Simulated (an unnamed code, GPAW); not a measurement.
# Polarising BAs (110), 5 units with a field along the normal

The dipole of the cell at several fields, atoms fixed. What does the strongest field give, and what length does the slope stand for?

**Method.** GPAW 26.7.0, plane waves (500 eV), PAW setups, PBE, 8×6 mesh, a dipole layer in the vacuum; geometry relaxed without an applied field with the unnamed code. The cell's area is 16.33 Å², and e/ε0 = 180.95 V Å.

Results, with one row withheld:

```tsv
field (V/Å)	dipole (e Å)
−0.2	−0.1591
−0.1	−0.0795
−0.05	−0.0398
0.05	0.0398
0.1	0.0795
0.2	0.1591
0.3	?
```

Q: What is the dipole at 0.3 V/Å?

Worked answer. A line through the 6 points has the slope α = 0.795 e Å per V/Å and the intercept p₀ = 0.0000 e Å (r.m.s. residual 3.1e−05). At 0.3 V/Å it gives p = 0.0000 + 0.795 × 0.3 = 0.2386 e Å; the run gives 0.2387 e Å, so the response stays linear to 0.0 % of the induced part. Dividing by ε0 and the area: α/(ε0 A) = 0.795 × 180.95 / 16.33 = 8.81 Å, against 7.14 Å between the outer nuclei.

Caveats: This is the electronic response alone; ions that move would add to it in polar layers. No run was spin-polarised, so magnetic states weren't tested.

Wall times in the study that this comes from, which may hold more runs than are used here (PBE, BAs, 10 atoms), on shared hosts:

| program | run | k-mesh | cutoff | hardware | runs | wall time |
| --- | --- | --- | --- | --- | --- | --- |
| unnamed code | cell relaxation | 8×6×1 | 420 eV | 2 threads of AMD EPYC 7R32 (Zen 2) | 1 | 2.9 min |

[Logs are printed without paths, hosts, clocks, repeated set-up lines and the standing remarks that a program may print on its own settings, such as how far it seeks lower states.]
